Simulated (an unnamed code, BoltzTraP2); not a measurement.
**Strain and the band edges of TiO2 (invented, CdI2 type)**

Aim: how do the band edges of TiO2 (invented, CdI2 type) move and split under small strains? The cell was relaxed beforehand at this level; its volume lies 2.1 % under that of the starting entry.

Method: DFT PBE+D4, scalar-relativistic, plane waves, PAW, in the unnamed code.

This is a report of a sequence of runs, with most program output left out.

### Step 1. Starting point

It takes space group P-3m1 (No. 164, trigonal). The conventional cell has a = 2.977 Å, b = 2.977 Å, c = 4.637 Å, α = 90.00°, β = 90.00°, γ = 120.00°. Ti has 6 O at 1.97 Å nearest. O has 3 Ti at 1.97 Å nearest. Farther neighbours and most contacts between anions are not listed.

### Step 2. Tight relaxation

The runs that follow take small differences, which need a base closer to rest than an ordinary relaxation gives.

input.yaml reads:

```yaml
crystal:
  lattice:
    - [2.9769988087, 0.0, 0.0]
    - [-1.4884994044, 2.5781565954, 0.0]
    - [0.0, 0.0, 4.6366650279]
  atoms:
    - { symbol: Ti, position: [0.0, 0.0, 0.0] }
    - { symbol: O, position: [0.3333333333, 0.6666666667, 0.2076903963] }
    - { symbol: O, position: [0.6666666667, 0.3333333333, 0.7923096037] }
kpoints:
  mp_grid: { grid: [9, 9, 6] }
hamiltonian:
  xc: pbe
  dispersion: d4
scf:
  occupations: { method: fixed }
output:
  forces: true
  stress: true
  eigenvalues: true
relax:
  adjacent_minimum: "off"
  f_tol: 0.001
  max_steps: 60
  cell: { stress_tol: 0.01 }
```

Command:

```bash
$ dft run input.yaml --threads 2 --pin off --max-ram 5120MiB --backend cpu --events-out ev --progress --plain --runs-dir out
```

Run time: 4.3 s. Hardware: 2 threads of Intel Xeon 6975P-C (Granite Rapids), shared host; peak memory 0.4 GiB.

Little changed from the start: no atom moved by 0.005 Å and no cell edge by 0.1 %.

Numbers from this step:

- free energy: -3638.8033 eV
- pressure: 0.002003 GPa
- energy per atom: -1212.9344 eV
- volume per atom: 11.86 Å³
- VBM k: 0.1111, 0.1111, 0
- CBM k: 0, 0, -0.5
- gap on the ground-state mesh: 2.542 eV
- direct gap on the ground-state mesh: 2.736 eV

### Step 3. Curvature at the band edges

The curvature is taken from levels at small steps around each extremum, in 13 directions and at two step lengths.

input.yaml reads:

```yaml
crystal:
  lattice:
    - [2.9770532342, 0.0, 0.0]
    - [-1.4885266171, 2.5782037292, 0.0]
    - [0.0, 0.0, 4.6338928988]
  atoms:
    - { symbol: Ti, position: [0.0, 0.0, 0.0] }
    - { symbol: O, position: [0.3333333333, 0.6666666667, 0.2078223908] }
    - { symbol: O, position: [0.6666666667, 0.3333333333, 0.7921776092] }
kpoints:
  mp_grid: { grid: [9, 9, 6] }
hamiltonian:
  xc: pbe
  dispersion: d4
scf:
  occupations: { method: gaussian, width: 0.01 }
  n_extra_bands: 9
output:
  eigenvalues: true
  eigenstates:
    kpoints:
      - [0.0, 0.0, -0.5]
      - [0.003790502, -0.001895251, -0.5]
      - [0.0, 0.003282671, -0.5]
      - [0.0, 0.0, -0.494099944]
      - [0.00268029, 0.000981054, -0.5]
      - [0.00268029, -0.003661344, -0.5]
      - [0.00268029, -0.001340145, -0.495828031]
      - [0.00268029, -0.001340145, -0.504171969]
      [... 204 more points cut here ...]
checkpoint:
  read: start.run
  write: ck
  compress: false
  write_wavefunctions: false
  write_every: 100000
```

It took 1.9 s on 2 threads; peak memory 0.38 GiB.

Numbers from this step:

- free energy: -3638.8034 eV
- energy per atom: -1212.9345 eV
- gap: 2.542 eV
- least direct gap at the extrema: 2.949 eV

Principal masses from central differences at 0.008 and 0.03 1/Å; none where several bands meet, where no mass tensor could be fitted or where the gap at the point is too small for a parabola. Band extrema:

```
      band     point      k1      k2    k3  valleys in the zone  degeneracy  E - E_VBM (eV)  direct gap there (eV)  m1 (m_e)  m2 (m_e)  m3 (m_e)  DOS mass of one valley (m_e)  conductivity mass (m_e)  non-parabolicity (1/eV)
conduction         A       0       0  -0.5                    1           2           2.542                  2.949         -         -         -                             -                        -                        -
conduction         K  0.3333  0.3333     0                    2           1           2.687                  3.811      1.57      1.57      4.79                          2.27                     2.02                        -
conduction         M       0    -0.5     0                    3           1           2.784                  3.974      1.68      2.27      40.2                          5.36                     2.83                        -
   valence  Γ-K 0.33  0.1098  0.1098     0                    6           1               0                  3.061      1.56      1.98      6.14                          2.67                     2.29                        -
```

The refined gap is 2.542 eV, within a few meV of the value on the ground-state mesh.

### Step 4. Strained cell: uniform, +0.5 %

Uniform scaling of the cell gives the volume potentials and the stiffness against it.

The cell differs from the one that the last finished run ended in (a 2.977 → 2.992 Å, b 2.977 → 2.992 Å, c 4.634 → 4.657 Å).

input.yaml reads:

```yaml
crystal:
  lattice:
    - [2.9919385004, 0.0, 0.0]
    - [-1.4959692502, 2.5910947479, 0.0]
    - [0.0, 0.0, 4.6570623633]
  atoms:
    - { symbol: Ti, position: [0.0, 0.0, 0.0] }
    - { symbol: O, position: [0.3333333333, 0.6666666667, 0.2078223908] }
    - { symbol: O, position: [0.6666666667, 0.3333333333, 0.7921776092] }
kpoints:
  mp_grid: { grid: [9, 9, 4] }
hamiltonian:
  xc: pbe
  dispersion: d4
scf:
  occupations: { method: gaussian, width: 0.01 }
  n_extra_bands: 7
output:
  forces: true
  stress: true
  eigenvalues: true
  eigenstates:
    kpoints:
      - [0.0, 0.0, 0.5]
      - [0.333333333, 0.333333333, 0.0]
      - [0.5, 0.5, 0.0]
      - [0.0, 0.5, 0.0]
      - [0.5, 0.0, 0.0]
      - [-0.219520056, 0.109760028, 0.0]
      - [-0.109760028, -0.109760028, 0.0]
      - [-0.109760028, 0.219520056, 0.0]
  write_potential: true
  volumetric_format: npy
relax:
  adjacent_minimum: "off"
  f_tol: 0.002
  max_steps: 30
```

Run time: 2.6 s. Hardware: 2 threads; peak memory 0.38 GiB; 4.8 s of CPU time.

Relaxation path:

```
step  energy less that of the first step (eV)  largest force component (eV/Å)
   1                                   0.0000                          0.2083
   2                                  -0.0021                          0.0326
   3                                  -0.0022                          0.0000
   4                                  -0.0022                          0.0000
```

The run keeps the 12 symmetry operations that it works with, so distortions that break them were not tested.

The atoms that moved most (Å):

```
atom     dx     dy      dz  length
  O2  0.000  0.000  -0.010   0.010
  O3  0.000  0.000   0.010   0.010
```

Final coordinates:

```xyz
3
Lattice="2.9919 0.0000 0.0000 -1.4960 2.5911 0.0000 0.0000 0.0000 4.6571" Properties=species:S:1:pos:R:3 pbc="T T T"
Ti    0.0000    0.0000    0.0000
O     0.0000    1.7274    0.9574
O     1.4960    0.8637    3.6997
```

A gap read on the k-mesh alone can miss the band edges.

From the run's Fermi level; bands 1 to 12 are filled. Levels at the listed points:

```
     k1       k2   k3  band 10 (eV)  band 11 (eV)  band 12 (eV)  band 13 (eV)  band 14 (eV)  band 15 (eV)
      0        0  0.5        -2.688        -1.666        -1.666         1.257         1.257         3.013
 0.3333   0.3333    0        -2.988        -2.988        -2.373         1.379         2.554         2.554
    0.5      0.5    0        -3.251        -2.737        -2.404         1.518         2.293         2.355
      0      0.5    0        -3.251        -2.737        -2.404         1.518         2.293         2.355
    0.5        0    0        -3.251        -2.737        -2.404         1.518         2.293         2.355
-0.2195   0.1098    0         -2.96        -2.374        -1.257          1.77         1.779         2.782
-0.1098  -0.1098    0         -2.96        -2.374        -1.257          1.77         1.779         2.782
-0.1098   0.2195    0         -2.96        -2.374        -1.257          1.77         1.779         2.782
```

The pressure is -1.55 GPa.

### Step 5. Strained cell: uniform, -0.5 %

The same strain reversed: the difference of the two runs gives the linear term.

The cell differs from the one that the last finished run ended in (a 2.992 → 2.962 Å, b 2.992 → 2.962 Å, c 4.657 → 4.611 Å).

Changes to input.yaml since step 4:

```diff
@@ -2,5 +2,5 @@
   lattice:
-    - [2.9919385004, 0.0, 0.0]
-    - [-1.4959692502, 2.5910947479, 0.0]
-    - [0.0, 0.0, 4.6570623633]
+    - [2.962167968, 0.0, 0.0]
+    - [-1.481083984, 2.5653127106, 0.0]
+    - [0.0, 0.0, 4.6107234343]
   atoms:
```

The job ended after 2.5 s (2 threads; peak memory 0.38 GiB).

The steps of the relaxation:

```
step  energy less that of the first step (eV)  largest force component (eV/Å)
   1                                   0.0000                          0.2185
   2                                  -0.0022                          0.0407
   3                                  -0.0023                          0.0000
   4                                  -0.0023                          0.0000
```

The run keeps the 12 symmetry operations that it works with, so distortions that break them were not tested.

The atoms that moved most (Å):

```
atom     dx     dy      dz  length
  O3  0.000  0.000  -0.010   0.010
  O2  0.000  0.000   0.010   0.010
```

Final coordinates:

```xyz
3
Lattice="2.9622 0.0000 0.0000 -1.4811 2.5653 0.0000 0.0000 0.0000 4.6107" Properties=species:S:1:pos:R:3 pbc="T T T"
Ti    0.0000    0.0000    0.0000
O     0.0000    1.7102    0.9687
O     1.4811    0.8551    3.6421
```

From the run's Fermi level; bands 1 to 12 are filled. Levels at the listed points:

```
     k1       k2   k3  band 10 (eV)  band 11 (eV)  band 12 (eV)  band 13 (eV)  band 14 (eV)  band 15 (eV)
      0        0  0.5        -2.802         -1.69         -1.69         1.285         1.285         3.063
 0.3333   0.3333    0         -3.09         -3.09        -2.418         1.454         2.616         2.616
    0.5      0.5    0        -3.386        -2.732        -2.518         1.505         2.385          2.47
      0      0.5    0        -3.386        -2.732        -2.518         1.505         2.385          2.47
    0.5        0    0        -3.386        -2.732        -2.518         1.505         2.385          2.47
-0.2195   0.1098    0        -3.014        -2.405        -1.284           1.8          1.81         2.829
-0.1098  -0.1098    0        -3.014        -2.405        -1.284           1.8          1.81         2.829
-0.1098   0.2195    0        -3.014        -2.405        -1.284           1.8          1.81         2.829
```

The pressure is 1.64 GPa.

From the first step to the last the energy fell by 0.002 eV, and the largest move was 0.010 Å (O3 and 1 other atom alike).

### Step 6. Strained cell: along x, +0.5 %

A stretch along x gives the potentials and stresses for that axis.

The cell differs from the one that the last finished run ended in (a 2.962 → 2.992 Å, b 2.962 → 2.981 Å, c 4.611 → 4.634 Å).

Changes to input.yaml since step 5:

```diff
@@ -2,5 +2,5 @@
   lattice:
-    - [2.962167968, 0.0, 0.0]
-    - [-1.481083984, 2.5653127106, 0.0]
-    - [0.0, 0.0, 4.6107234343]
+    - [2.9919385004, 0.0, 0.0]
+    - [-1.4959692502, 2.5782037292, 0.0]
+    - [0.0, 0.0, 4.6338928988]
   atoms:
```

It took 3.3 s on 2 threads; peak memory 0.41 GiB.

Hardly anything moved in the relaxation; the energy changed by under 0.2 meV an atom.

From the run's Fermi level; bands 1 to 12 are filled. Levels at the listed points:

```
     k1       k2   k3  band 10 (eV)  band 11 (eV)  band 12 (eV)  band 13 (eV)  band 14 (eV)  band 15 (eV)
      0        0  0.5         -2.72         -1.68        -1.659         1.257         1.278          3.03
 0.3333   0.3333    0        -3.027        -2.997        -2.378         1.399         2.564         2.584
    0.5      0.5    0        -3.282        -2.725        -2.439         1.523         2.309         2.389
      0      0.5    0        -3.287        -2.754        -2.425         1.513         2.326         2.396
    0.5        0    0        -3.282        -2.725        -2.439         1.523         2.309         2.389
-0.2195   0.1098    0        -2.969        -2.368        -1.257         1.783         1.787         2.798
-0.1098  -0.1098    0        -2.972        -2.382        -1.257         1.783          1.79         2.798
-0.1098   0.2195    0        -2.972        -2.382        -1.257         1.783          1.79         2.798
```

### Step 7. Strained cell: along x, -0.5 %

The cell differs from the one that the last finished run ended in (a 2.992 → 2.962 Å, b 2.981 → 2.973 Å, γ 120.1 → 119.9°).

Changes to input.yaml since step 6:

```diff
@@ -2,4 +2,4 @@
   lattice:
-    - [2.9919385004, 0.0, 0.0]
-    - [-1.4959692502, 2.5782037292, 0.0]
+    - [2.962167968, 0.0, 0.0]
+    - [-1.481083984, 2.5782037292, 0.0]
     - [0.0, 0.0, 4.6338928988]
```

Elapsed: 3.2 s, on 2 threads; peak memory 0.41 GiB.

No atom moved by 0.005 Å in the relaxation.

From the run's Fermi level; bands 1 to 12 are filled. Levels at the listed points:

```
     k1       k2   k3  band 10 (eV)  band 11 (eV)  band 12 (eV)  band 13 (eV)  band 14 (eV)  band 15 (eV)
      0        0  0.5        -2.758        -1.687        -1.665         1.274         1.296         3.057
 0.3333   0.3333    0         -3.07        -3.039        -2.403         1.443         2.597         2.618
    0.5      0.5    0        -3.344        -2.734        -2.471         1.514         2.365         2.459
      0      0.5    0        -3.339        -2.704        -2.486         1.523         2.362         2.438
    0.5        0    0        -3.344        -2.734        -2.471         1.514         2.365         2.459
-0.2195   0.1098    0        -2.995          -2.4        -1.274         1.803         1.808         2.825
-0.1098  -0.1098    0        -2.991        -2.386        -1.274           1.8         1.808         2.825
-0.1098   0.2195    0        -2.991        -2.386        -1.274           1.8         1.808         2.825
```

### Step 8. Strained cell: along z, +0.5 %

A stretch along z gives the potentials and stresses for that axis.

The cell differs from the one that the last finished run ended in (a 2.962 → 2.977 Å, c 4.634 → 4.657 Å; other edges change by under 0.2 %).

Changes to input.yaml since step 7:

```diff
@@ -2,5 +2,5 @@
   lattice:
-    - [2.962167968, 0.0, 0.0]
-    - [-1.481083984, 2.5782037292, 0.0]
-    - [0.0, 0.0, 4.6338928988]
+    - [2.9770532342, 0.0, 0.0]
+    - [-1.4885266171, 2.5782037292, 0.0]
+    - [0.0, 0.0, 4.6570623633]
   atoms:
```

The job ended after 1.9 s (2 threads; peak memory 0.39 GiB; 3.6 s of CPU time).

From the run's Fermi level; bands 1 to 12 are filled. Levels at the listed points:

```
     k1       k2   k3  band 10 (eV)  band 11 (eV)  band 12 (eV)  band 13 (eV)  band 14 (eV)  band 15 (eV)
      0        0  0.5        -2.726        -1.673        -1.673         1.274         1.274          3.04
 0.3333   0.3333    0        -3.031        -3.031        -2.399         1.422         2.587         2.587
    0.5      0.5    0         -3.31        -2.727        -2.446         1.517         2.341         2.414
      0      0.5    0         -3.31        -2.727        -2.446         1.517         2.341         2.414
    0.5        0    0         -3.31        -2.727        -2.446         1.517         2.341         2.414
-0.2195   0.1098    0        -2.982        -2.387        -1.274         1.791         1.793         2.809
-0.1098  -0.1098    0        -2.982        -2.387        -1.274         1.791         1.793         2.809
-0.1098   0.2195    0        -2.982        -2.387        -1.274         1.791         1.793         2.809
```

### Step 9. Strained cell: along z, -0.5 %

The cell differs from the one that the last finished run ended in (c 4.657 → 4.611 Å).

Changes to input.yaml since step 8:

```diff
@@ -4,3 +4,3 @@
     - [-1.4885266171, 2.5782037292, 0.0]
-    - [0.0, 0.0, 4.6570623633]
+    - [0.0, 0.0, 4.6107234343]
   atoms:
```

It took 2 s on 2 threads; peak memory 0.39 GiB; 3.6 s of CPU time.

(Continued in part 2 of 2.)

[Launcher and loader lines and one remark on files are left out of these logs.]

[Logs are printed without paths, hosts, clocks, repeated set-up lines and the standing remarks that a program may print on its own settings, such as how far it seeks lower states.]

[Hosts, paths, dates, database ids (printed as entryN), source tags and the programs' standing remarks are cut or masked in the printed files.]
